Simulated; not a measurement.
# Simulated STM of Ni(322), part 3 of 3

What would an STM show on Ni(322) at several biases?

Plane-wave DFT, PBEsol, built-in PAW (the session's first sound run).

So far, work function, upper face (eV): step 2 (relaxation) 5.00.

## Step 3: Images and spectra (continued)

Level of this step: plane-wave DFT, PBEsol, built-in PAW; Tersoff-Hamann images.

Spin density in the cb plane at fractional x = 0.000, with atoms of Ni within 0.2 Å of it.

Values in e/Å³, 13 rows by 16 columns, each cell a mean:
```
0.0 0.0 0.0 0.0 0.0 1.1 0.0 0.0 0.0 0.1 0.0 0.0 0.0 0.0 0.0 0.0
0.0 0.0 0.0 0.0 0.0 0.2 0.0 0.0 0.0 1.0 0.2 0.0 0.0 0.0 0.0 0.0
0.0 0.0 0.0 0.5 0.3 0.0 0.0 0.0 0.0 0.0 0.0 0.0 0.0 0.0 0.0 0.0
0.0 0.0 0.0 0.4 0.2 0.0 0.0 0.5 0.7 0.0 0.0 0.0 0.0 0.0 0.0 0.0
0.0 0.0 0.0 0.0 0.0 0.0 0.0 0.1 0.1 0.0 0.0 0.0 0.0 0.0 0.0 0.0
0.0 0.0 0.0 0.0 0.0 0.0 0.7 0.0 0.0 0.0 0.0 0.0 0.0 0.0 0.0 0.0
0.0 0.0 0.0 0.0 0.0 0.0 0.6 0.0 0.0 0.0 1.1 0.1 0.0 0.0 0.0 0.0
0.0 0.0 0.0 0.0 0.2 0.0 0.0 0.0 0.0 0.0 0.2 0.0 0.0 0.0 0.0 0.0
0.0 0.0 0.0 0.0 0.9 0.1 0.0 0.0 0.4 0.2 0.0 0.0 0.0 0.0 0.0 0.0
0.0 0.0 0.0 0.0 0.0 0.0 0.0 0.0 0.5 0.2 0.0 0.0 0.0 0.0 0.0 0.0
0.0 0.0 0.5 0.7 0.0 0.0 0.0 0.2 0.0 0.0 0.0 0.0 0.0 0.0 0.0 0.0
0.0 0.0 0.1 0.1 0.0 0.0 0.2 0.9 0.0 0.0 0.1 0.8 0.0 0.0 0.0 0.0
0.0 0.0 0.0 0.0 0.0 0.0 0.0 0.0 0.0 0.0 0.1 0.5 0.0 0.0 0.0 0.0
```
Columns run along c (16.0 Å, from fractional 0.24 to 0.85 of the cell), rows up along b (10.3 Å). Atoms in or near the plane, at fractional coordinates: Ni at (0.34, 0.18), Ni at (0.38, 0.76), Ni at (0.41, 0.35), Ni at (0.44, 0.94), Ni at (0.47, 0.53), Ni at (0.50, 0.12), Ni at (0.54, 0.71), Ni at (0.57, 0.30), Ni at (0.60, 0.88), Ni at (0.63, 0.47), Ni at (0.66, 0.07).

Band density in the cb plane at fractional x = 0.000, with atoms of Ni within 0.2 Å of it.

Ten steps, logarithmic in the rise over the least value, from '0' (0.0 Å⁻³) to '9' (1.5 Å⁻³), each cell a mean:
```
00000000000013785100000001221011110000000000
00000000000003796200000014663110000000000000
00000000000002453100000026995210000000000000
00000000112210110000000014764200000000000000
00000001257641000000011001221000000000000000
00000001379851000000244310000000000000000000
00000001356530000001488510000000000000000000
00000000111100000000377410000000000000000000
00000000000000000000122200000000000000000000
00000000000000013431000000000000000000000000
00000000000000026862000000012211000000000000
00000000000000026873000000147742100000000000
00000000000000013431000000269962100000000000
00000110000122100000000000146531000000000000
00000111001477410000000111011110000000000000
00000000001489510000002564100000000000000000
00000000000355310000003897200000000000000000
00000011110011000000002676200000000000000000
00000136652000000000001222000000000000000000
00000258983000000024310000000000000000000000
00000136752000000158730000001354310000000000
00000012221000000147730000002699621000000000
00000000000000000013310000001699631000000000
00000000000001232000000000000245421000000000
```
Columns run along c (16.0 Å, from fractional 0.24 to 0.85 of the cell), rows up along b (10.3 Å). Atoms in or near the plane, at fractional coordinates: Ni at (0.34, 0.18), Ni at (0.38, 0.76), Ni at (0.41, 0.35), Ni at (0.44, 0.94), Ni at (0.47, 0.53), Ni at (0.50, 0.12), Ni at (0.54, 0.71), Ni at (0.57, 0.30), Ni at (0.60, 0.88), Ni at (0.63, 0.47), Ni at (0.66, 0.07).

Band density in the cb plane at fractional x = 0.000, with atoms of Ni within 0.2 Å of it.

Ten steps, logarithmic in the rise over the least value, from '0' (0.00 × 1e0 Å⁻³) to '9' (6.87 × 1e0 Å⁻³), each cell a mean:
```
00000000000014785100000001221111100000000000
00000000000014896200000014663100000000000000
00000000000002453100000026995200000000000000
00000000122210111000000014774100000000000000
00000001257631000000011001221000000000000000
00000001379841000000355310000000000000000000
00000001246530000001489620000000000000000000
00000000111110000001378510000000000000000000
00000000000000000000123200000000000000000000
00000000000000013431000000000000000000000000
00000000000000026873000000012211000000000000
00000000000000026973000000147742000000000000
00000000000000013431000000269952000000000000
00000110000132100000000000146631000000000000
00000110001477410000000111011110000000000000
00000000001599510000002564100000000000000000
00000000000356410000003897200000000000000000
00000011110011100000002676200000000000000000
00000136752000000001001222000000000000000000
00000148973000000134420000000011100000000000
00000136752000000158841000001354310000000000
00000012210000000158841000002699521000000000
00000000000000000023420000001599621000000000
00000000000001232000000000000244310000000000
```
Columns run along c (16.0 Å, from fractional 0.24 to 0.85 of the cell), rows up along b (10.3 Å). Atoms in or near the plane, at fractional coordinates: Ni at (0.34, 0.18), Ni at (0.38, 0.76), Ni at (0.41, 0.35), Ni at (0.44, 0.94), Ni at (0.47, 0.53), Ni at (0.50, 0.12), Ni at (0.54, 0.71), Ni at (0.57, 0.30), Ni at (0.60, 0.88), Ni at (0.63, 0.47), Ni at (0.66, 0.07).

By hand: a state at energy E under a flat barrier decays with κ = 0.512 √(barrier in eV) Å⁻¹. For the window at +0.3 V the mean barrier is 4.99 − (+0.15) = 4.84 eV, so κ = 1.13 Å⁻¹ for states at the zone centre; the fit gives 1.18 Å⁻¹. It is larger, as for states with momentum along the surface, which decay faster.

Over the biases and setpoints the corrugation runs from 0.99 to 1.3 Å.

## Step 4: The same run with other settings

A run with a changed input: it repeats the earlier run that gave the images with kpoints.mp_grid.grid from [24, 6, 1] to [6, 2, 1]; its output block differs too.

Contents of input.yaml:

```yaml
crystal:
  lattice:
    - [2.48901587, 0.0, 0.0]
    - [0.0, 10.26247533, 0.0]
    - [0.0, 0.0, 25.9641167013]
  atoms:
    - { symbol: Ni, position: [0.5, 0.38235294, 0.3273748958], spin: 0.7 }
    - { symbol: Ni, position: [0.0, 0.17647059, 0.3438153819], spin: 0.7 }
    - { symbol: Ni, position: [0.5, 0.97058824, 0.360255868], spin: 0.7 }
    - { symbol: Ni, position: [0.0, 0.76470588, 0.3766963542], spin: 0.7 }
    - { symbol: Ni, position: [0.5, 0.55882353, 0.3931368403], spin: 0.7 }
    - { symbol: Ni, position: [0.0, 0.35294118, 0.4095773264], spin: 0.7 }
    - { symbol: Ni, position: [0.5, 0.14705882, 0.4260178125], spin: 0.7 }
    - { symbol: Ni, position: [0.0, 0.9407855809, 0.4402161818], spin: 0.7 }
    - { symbol: Ni, position: [0.5, 0.7354535257, 0.4563813448], spin: 0.7 }
    - { symbol: Ni, position: [0.0, 0.5302517302, 0.4727829568], spin: 0.7 }
    - { symbol: Ni, position: [0.5, 0.3245412725, 0.4889795799], spin: 0.7 }
    - { symbol: Ni, position: [0.0, 0.1182844832, 0.5047935242], spin: 0.7 }
    - { symbol: Ni, position: [0.5, 0.9127631364, 0.5213528659], spin: 0.7 }
    - { symbol: Ni, position: [0.0, 0.7088785934, 0.5368135765], spin: 0.7 }
    - { symbol: Ni, position: [0.5, 0.5029350652, 0.5526630186], spin: 0.7 }
    - { symbol: Ni, position: [0.0, 0.296685765, 0.5684097633], spin: 0.7 }
    - { symbol: Ni, position: [0.5, 0.0889518142, 0.583999573], spin: 0.7 }
    - { symbol: Ni, position: [0.0, 0.884277877, 0.6031118214], spin: 0.7 }
    - { symbol: Ni, position: [0.5, 0.6791453785, 0.6158486489], spin: 0.7 }
    - { symbol: Ni, position: [0.0, 0.4747139289, 0.6315110934], spin: 0.7 }
    - { symbol: Ni, position: [0.5, 0.2724184782, 0.6472345941], spin: 0.7 }
    - { symbol: Ni, position: [0.0, 0.0744305638, 0.6606049298], spin: 0.7 }
magnetization:
  spin_polarized: true
kpoints:
  mp_grid: { grid: [6, 2, 1] }
hamiltonian:
  xc: pbesol
scf:
  occupations: { method: fermi_dirac, width: 0.05 }
  convergence: { dr2_threshold: 1.0e-09 }
  n_extra_bands: 41
efield:
  axis: 3
  dipole_correction: true
  ramp_position: 0.97
  ramp_width: 0.06
output:
  band_densities: [{ e_range: [-1.0, 0] }, { e_range: [0, 1.0] }]
  write_potential: true
  write_density: true
  volumetric_format: npy
```

The run is started by

```
$ dft run input.yaml --threads 4 --pin off --max-ram 12288MiB --backend cpu --events-out ev --progress --plain --runs-dir out
```

Numbers of over 12 decimals in the logs are rounded to 6 here.

The program printed:

```text
[...]
Crystal: 22 atoms, lattice volume = 663.213 Å³
Basis set: ecut = 420 eV, 12917 PW (Γ)
Bands: 239, of which v1, the nominal top of the filled ones, is band 198 counted from 1 (197 counted from 0)
Symmetry: 2 space group operations
k-points: 8 of 12
[...]
Starting moments: Σ|m| = 15.4 μB on 22 of 22 sites
[...]
SCF iter   1: F=—  HF=-127683.062505 eV  |F-HF|=—  |Δ(HF+E_count)|=         —  Δρ=4.28e-2 (↑1.61e-2 ↓4.28e-2)  dr2=2.14e1  dr2_m=3.16e0  M=17.627 μB ∫|m|=18.656 μB  β_m=1.00  ethr=3.10e-3  p=-0.000 e·Å  D=-1.16e-7 V/Å  ΔV_dip=0.00 eV  dr2_dipole=1.25e-2  V_vac-E_F(+/−)=7.22/7.22 eV  ⟨swp⟩=8.6  Hψ=18103  notcnv=0  defer=211
[...]
SCF iter  20: F=-127701.243933 eV  HF=-127701.243933 eV  |F-HF|=9.60e-10  |Δ(HF+E_count)|=  1.60e-10  Δρ=1.96e-7 (↑1.02e-7 ↓1.96e-7)  dr2=5.54e-10  dr2_m=2.51e-11  M=14.817 μB ∫|m|=16.952 μB  ethr=1.00e-12  p=-0.007 e·Å  D=-1.79e-3 V/Å  ΔV_dip=0.05 eV  dr2_dipole=6.69e-11  V_vac-E_F(+/−)=5.02/4.97 eV  ⟨swp⟩=13.4  Hψ=15883  notcnv=0
SCF 1 converged in 20 iterations: F = -127701.243933 eV  dr2 = 5.54e-10
[...]
SCF converged after 20 iterations
Magnetization: 14.8169 μB (205.4084 up, 190.5916 down)
Absolute magnetization: 16.9693 μB (∫|ρ↑−ρ↓|, with the PAW one-centre terms)
[...]
Per-site moments (μB) at R_I (Å): [(0.795381, 1.026719), (0.766859, 1.026719), (0.728530, 1.006410), (0.709747, 1.003611), (0.701965, 1.002906), (0.705667, 1.000598), (0.714635, 0.995094), (0.714434, 1.006410), (0.677544, 1.003611), (0.683844, 1.002906), (0.693280, 1.000578), (0.687412, 0.995094), (0.685231, 1.003237), (0.676489, 0.997954), (0.709636, 0.995467), (0.718224, 0.993386), (0.702703, 0.969778), (0.695674, 1.013478), (0.704946, 0.997954), (0.718824, 0.995467), (0.757752, 0.993235), (0.776984, 0.969778)]
Free energy (F): -127701.243933 eV
[...]
Internal energy: -127700.936637 eV  (E = F + TS)
E sigma→0 (E₀):  -127701.090285 eV
Entropy (-TS):   -0.307295 eV (-13.968 meV/atom)
Fermi energy:    3.345169 eV
Dipole field:    D = -0.001788 V/Å  (p = -0.006554 e·Å, saw-weighted, corrected)
Work function:   Φ+ = 5.0163 eV   Φ− = 4.9699 eV
[...]
--- Band table (eV; the first three rows and the last of 16) ---
  k-point 0 ↑: bands = [... 194 lower, 2.5754, 2.6007, 2.6468, 2.6557, 2.6956, 2.7080, 2.7390, 2.7614, ... 37 higher]
  k-point 1 ↑: bands = [... 194 lower, 2.5876, 2.6165, 2.6358, 2.6502, 2.6527, 2.6571, 2.6695, 2.6951, ... 37 higher]
  k-point 2 ↑: bands = [... 194 lower, 2.5119, 2.5277, 2.5609, 2.6266, 2.6724, 2.6839, 2.6990, 2.7055, ... 37 higher]
  k-point 7 ↓: bands = [... 194 lower, 3.7006, 3.7024, 3.7921, 3.8063, 4.6249, 4.6286, 4.6638, 4.6641, ... 37 higher]
--- Band densities, each state counted as filled ---
  window                                       electrons  max residual (eV)  cut levels
  e_range: [-1, 0]                 23.250000 + 30.000000             2.3e-6           0
  e_range: [0, 1]                   3.750000 + 15.500000             4.2e-4           0
```

Run time: 3.5 min. Hardware: 4 threads of Arm Neoverse V2, shared host; peak memory 4.4 GiB; 13 min of CPU time.

```csv
quantity,this run,earlier run,difference
"work function, upper face (eV)",5.016,4.995,0.022
"work function, lower face (eV)",4.970,4.949,0.021
dipole along the normal (e·Å),-0.006554,-0.006485,-6.9e-5
total moment (μB),14.82,14.72,0.097
decay constant at -1 V (Å⁻¹),1.250,1.254,-0.0040
"corrugation at -1 V, setpoint from 3.5 Å (Å)",1.099,1.088,0.011
"corrugation at -1 V, setpoint from 3.5 Å, polarised tip (Å)",1.137,1.099,0.038
decay constant at +1 V (Å⁻¹),1.132,1.122,0.0099
"corrugation at +1 V, setpoint from 3.5 Å (Å)",1.137,1.155,-0.018
```

What moves beyond 0.01 in its unit (for the dipole 0.5 % and 5e-5 e·Å, for corrugations under 0.1 Å a tenth of their size): total moment (+0.0966 μB), corrugation at -1 V, setpoint from 3.5 Å, polarised tip (+0.0379 Å), work function, upper face (+0.0218 eV), work function, lower face (+0.0213 eV) and corrugation at +1 V, setpoint from 3.5 Å (-0.0185 Å), among others.

The change shows in the results, which are not taken further.

## Step 5: Varying the input: kpoints.mp_grid.grid = [30, 8, 1]

Another changed input: it repeats the earlier run that gave the images with kpoints.mp_grid.grid from [24, 6, 1] to [30, 8, 1]; its output block differs too.

input.yaml: that of step 4 with these lines changed.

```diff
@@ -31,3 +31,3 @@
 kpoints:
-  mp_grid: { grid: [6, 2, 1] }
+  mp_grid: { grid: [30, 8, 1] }
 hamiltonian:
```

The program printed:

```text
[...]
Crystal: 22 atoms, lattice volume = 663.213 Å³
Basis set: ecut = 420 eV, 12917 PW (Γ)
Bands: 239, of which v1, the nominal top of the filled ones, is band 198 counted from 1 (197 counted from 0)
Symmetry: 2 space group operations
k-points: 80 of 240 (time reversal used)
[...]
Starting moments: Σ|m| = 15.4 μB on 22 of 22 sites
[...]
SCF iter   1: F=—  HF=-127683.103222 eV  |F-HF|=—  |Δ(HF+E_count)|=         —  Δρ=4.69e-2 (↑1.70e-2 ↓4.69e-2)  dr2=2.14e1  dr2_m=4.43e0  M=18.837 μB ∫|m|=19.736 μB  β_m=1.00  ethr=3.10e-3  p=-0.000 e·Å  D=-1.16e-7 V/Å  ΔV_dip=0.00 eV  dr2_dipole=1.47e-2  V_vac-E_F(+/−)=7.20/7.20 eV  ⟨swp⟩=17.1  Hψ=210246  notcnv=0  defer=2733
[...]
SCF iter  21: F=-127701.124858 eV  HF=-127701.124858 eV  |F-HF|=2.76e-10  |Δ(HF+E_count)|=  1.31e-10  Δρ=6.04e-8 (↑2.35e-8 ↓6.04e-8)  dr2=1.11e-10  dr2_m=3.81e-12  M=14.718 μB ∫|m|=16.712 μB  ethr=1.00e-12  p=-0.006 e·Å  D=-1.77e-3 V/Å  ΔV_dip=0.05 eV  dr2_dipole=3.46e-11  V_vac-E_F(+/−)=4.99/4.95 eV  ⟨swp⟩=26.4  Hψ=157545  notcnv=0
SCF 1 converged in 21 iterations: F = -127701.124858 eV  dr2 = 1.11e-10
[...]
SCF converged after 21 iterations
[...]
Magnetization: 14.7177 μB (205.3589 up, 190.6411 down)
Absolute magnetization: 16.7287 μB (∫|ρ↑−ρ↓|, with the PAW one-centre terms)
[...]
Per-site moments (μB) at R_I (Å): [(0.761744, 1.026719), (0.733259, 1.026719), (0.722748, 1.006410), (0.720219, 1.003611), (0.700090, 1.002906), (0.686572, 1.000598), (0.694331, 0.995094), (0.721540, 1.006410), (0.694767, 1.003611), (0.691776, 1.002906), (0.677026, 1.000578), (0.674742, 0.995094), (0.695740, 1.003237), (0.695391, 0.997954), (0.714952, 0.995467), (0.697145, 0.993386), (0.687438, 0.969778), (0.695679, 1.013478), (0.715535, 0.997954), (0.714280, 0.995467), (0.727182, 0.993235), (0.751566, 0.969778)]
Free energy (F): -127701.124858 eV
[...]
Internal energy: -127700.804868 eV  (E = F + TS)
E sigma→0 (E₀):  -127700.964863 eV
Entropy (-TS):   -0.319990 eV (-14.545 meV/atom)
Fermi energy:    3.361931 eV
Dipole field:    D = -0.001768 V/Å  (p = -0.006481 e·Å, saw-weighted, corrected)
Work function:   Φ+ = 4.9949 eV   Φ− = 4.9490 eV
[...]
--- Band table (eV; the first three rows and the last of 160) ---
  k-point 0 ↑: bands = [... 194 lower, 2.6043, 2.6358, 2.6547, 2.6749, 2.7028, 2.7212, 2.7482, 2.7628, ... 37 higher]
  k-point 1 ↑: bands = [... 194 lower, 2.5688, 2.5970, 2.6390, 2.6704, 2.7259, 2.7320, 2.7463, 2.7622, ... 37 higher]
  k-point 2 ↑: bands = [... 194 lower, 2.5796, 2.6141, 2.6441, 2.6656, 2.6717, 2.7308, 2.7338, 2.7483, ... 37 higher]
  k-point 79 ↓: bands = [... 194 lower, 3.7035, 3.7071, 3.7951, 3.8070, 4.6321, 4.6359, 4.6700, 4.6706, ... 37 higher]
--- Band densities, each state counted as filled ---
  window                                       electrons  max residual (eV)  cut levels
  e_range: [-1, 0]                 23.454167 + 29.525000             2.8e-6           0
  e_range: [0, 1]                   3.704167 + 16.558333             5.0e-4           0
```

Elapsed: 53 min, on 4 threads; peak memory 9.6 GiB.

Numbers from this step:

| Property | Result |
| --- | --- |
| energy at zero smearing | -127700.9649 eV |
| dipole along the normal | -0.006481 e·Å |
| decay constant at +1 V | 1.124 Å⁻¹ |
| step between the vacuum levels | 0.04592 eV |

Tip height over the top atom over a1 and a2. Constant current at the density 3.587e-05 e/Å^3, sample bias -1 V.

Ten even steps from '0' (2.75 Å) to '9' (3.84 Å):
```
888887777777778888
666666666666666666
444444444444444444
222222222222222222
000000000000000000
000000000000000000
000000000000000000
000000000000000000
111111111111111111
222222222222222222
333333222222233333
333333333333333333
444444444444444444
555555555555555555
666666666666666666
666666677777666666
777777777777777777
888888888888888888
999999999999999999
999999999999999999
999999999999999999
999999999999999999
999999999999999999
999999999999999999
```
Columns: a1 from 0 to 0.944; rows upwards: a2 from 0 to 0.958.

Tip height over the top atom over a1 and a2. Constant current at the density 3.214e-05 e/Å^3, sample bias -1 V, tip polarisation 0.4 along the up spin.

Values in Å, 12 rows by 16 columns, each cell a mean:
```
3.57 3.57 3.56 3.56 3.56 3.56 3.56 3.55 3.55 3.55 3.56 3.56 3.56 3.56 3.56 3.57
3.16 3.16 3.16 3.16 3.16 3.15 3.15 3.15 3.15 3.15 3.15 3.16 3.16 3.16 3.16 3.16
2.80 2.80 2.80 2.80 2.80 2.80 2.80 2.80 2.80 2.80 2.80 2.80 2.80 2.80 2.80 2.80
2.78 2.78 2.78 2.79 2.79 2.79 2.79 2.79 2.79 2.79 2.79 2.79 2.79 2.79 2.78 2.78
2.94 2.94 2.93 2.93 2.93 2.93 2.93 2.93 2.93 2.93 2.93 2.93 2.93 2.93 2.93 2.94
3.10 3.10 3.10 3.10 3.10 3.10 3.10 3.09 3.09 3.09 3.10 3.10 3.10 3.10 3.10 3.10
3.26 3.26 3.27 3.27 3.27 3.27 3.27 3.27 3.27 3.27 3.27 3.27 3.27 3.27 3.26 3.26
3.44 3.44 3.44 3.45 3.45 3.45 3.45 3.45 3.45 3.45 3.45 3.45 3.45 3.44 3.44 3.44
3.62 3.62 3.62 3.62 3.62 3.62 3.62 3.62 3.62 3.62 3.62 3.62 3.62 3.62 3.62 3.62
3.77 3.77 3.77 3.77 3.77 3.77 3.77 3.77 3.76 3.77 3.77 3.77 3.77 3.77 3.77 3.77
3.85 3.85 3.84 3.84 3.84 3.84 3.84 3.84 3.84 3.84 3.84 3.84 3.84 3.84 3.84 3.85
3.79 3.79 3.79 3.79 3.79 3.78 3.78 3.78 3.78 3.78 3.78 3.78 3.79 3.79 3.79 3.79
```
Columns: a1 from 0 to 0.944; rows upwards: a2 from 0 to 0.958.

Tip height over the top atom over a1 and a2. Constant current at the density 5.916e-05 e/Å^3, sample bias +1 V.

Ten even steps from '0' (2.73 Å) to '9' (3.87 Å):
```
777777777777777777
666666666666666666
444444444444444444
222222222222222222
000000000000000000
000000000000000000
000000000000000000
000000000000000000
111111111111111111
222222222222222222
222222222222222222
333333333333333333
444444444444444444
555555555555555555
666666666666666666
777777777777777777
777777788888777777
888888888888888888
999999999999999999
999999999999999999
999999999999999999
999999999999999999
999999999999999999
888888888888888888
```
Columns: a1 from 0 to 0.944; rows upwards: a2 from 0 to 0.958.

Tip height over the top atom over a1 and a2. Constant current at the density 5.879e-05 e/Å^3, sample bias +1 V, tip polarisation 0.4 along the up spin.

Ten even steps from '0' (2.73 Å) to '9' (3.86 Å):
```
777777777777777777
555555555555555555
444333333333333344
222221111111112222
000000000000000000
000000000000000000
000000000000000000
000000000000000000
111111111111111111
222222222222222222
333333333333333333
333333333333333333
444444444444444444
555555555555555555
666666666666666666
777777777777777777
888888888888888888
888888888888888888
999999999999999999
999999999999999999
999999999999999999
999999999999999999
999999999999999999
888888888888888888
```
Columns: a1 from 0 to 0.944; rows upwards: a2 from 0 to 0.958.

```csv
quantity,this run,earlier run,difference
"work function, upper face (eV)",4.995,4.995,3.7e-4
"work function, lower face (eV)",4.949,4.949,4.0e-4
dipole along the normal (e·Å),-0.006481,-0.006485,4.3e-6
total moment (μB),14.72,14.72,-0.0025
decay constant at -1 V (Å⁻¹),1.254,1.254,1.0e-4
"corrugation at -1 V, setpoint from 3.5 Å (Å)",1.096,1.088,0.0074
"corrugation at -1 V, setpoint from 3.5 Å, polarised tip (Å)",1.108,1.099,0.0089
decay constant at +1 V (Å⁻¹),1.124,1.122,0.0023
"corrugation at +1 V, setpoint from 3.5 Å (Å)",1.147,1.155,-0.0081
```

Nothing in the table moves by 0.01 in its unit (for the dipole 0.5 % and 5e-5 e·Å). The run took 21 SCF cycles against 19.

## Step 6: Outcome

* work function: 4.99 eV
* filled states, sample bias -0.3 V, setpoint the mean density at 3.5 Å: corrugation 1.2 Å, highest over Ni
* filled states, sample bias -1 V, setpoint the mean density at 3.5 Å: corrugation 1.1 Å, highest over Ni
* filled states, sample bias -2 V, setpoint the mean density at 3.5 Å: corrugation 0.99 Å, highest over Ni
* empty states, sample bias +0.3 V, setpoint the mean density at 3.5 Å: corrugation 1.3 Å, highest over Ni
* empty states, sample bias +1 V, setpoint the mean density at 3.5 Å: corrugation 1.2 Å, highest over Ni
* empty states, sample bias +2 V, setpoint the mean density at 3.5 Å: corrugation 1.2 Å, highest over Ni

In words: The bright spots lie over Ni in the filled states and over Ni in the empty states, with corrugations from 0.99 to 1.3 Å. Between 3 and 5 Å the density falls as exp(−2κz) with κ from 1.03 to 1.29 Å⁻¹, so the current drops by a factor of 7.9 to 13 per ångström. A spin-polarised tip changes the corrugation; over all biases run the largest change is from 1.2 to 1.1 Å. On this stepped face the corrugation is mostly the profile of the step. The Tersoff-Hamann model takes an s-wave tip and leaves out forces between tip and sample. The in-plane cell was held at the value typed in, not relaxed. The magnetic order is the one reached from the typed start; other orders were not compared.

[Logs are printed without paths, hosts, clocks, repeated set-up lines and the standing remarks that a program may print on its own settings, such as how far it seeks lower states.]

[Hosts, paths, dates, database ids (printed as entryN), source tags and the programs' standing remarks are cut or masked in the printed files.]
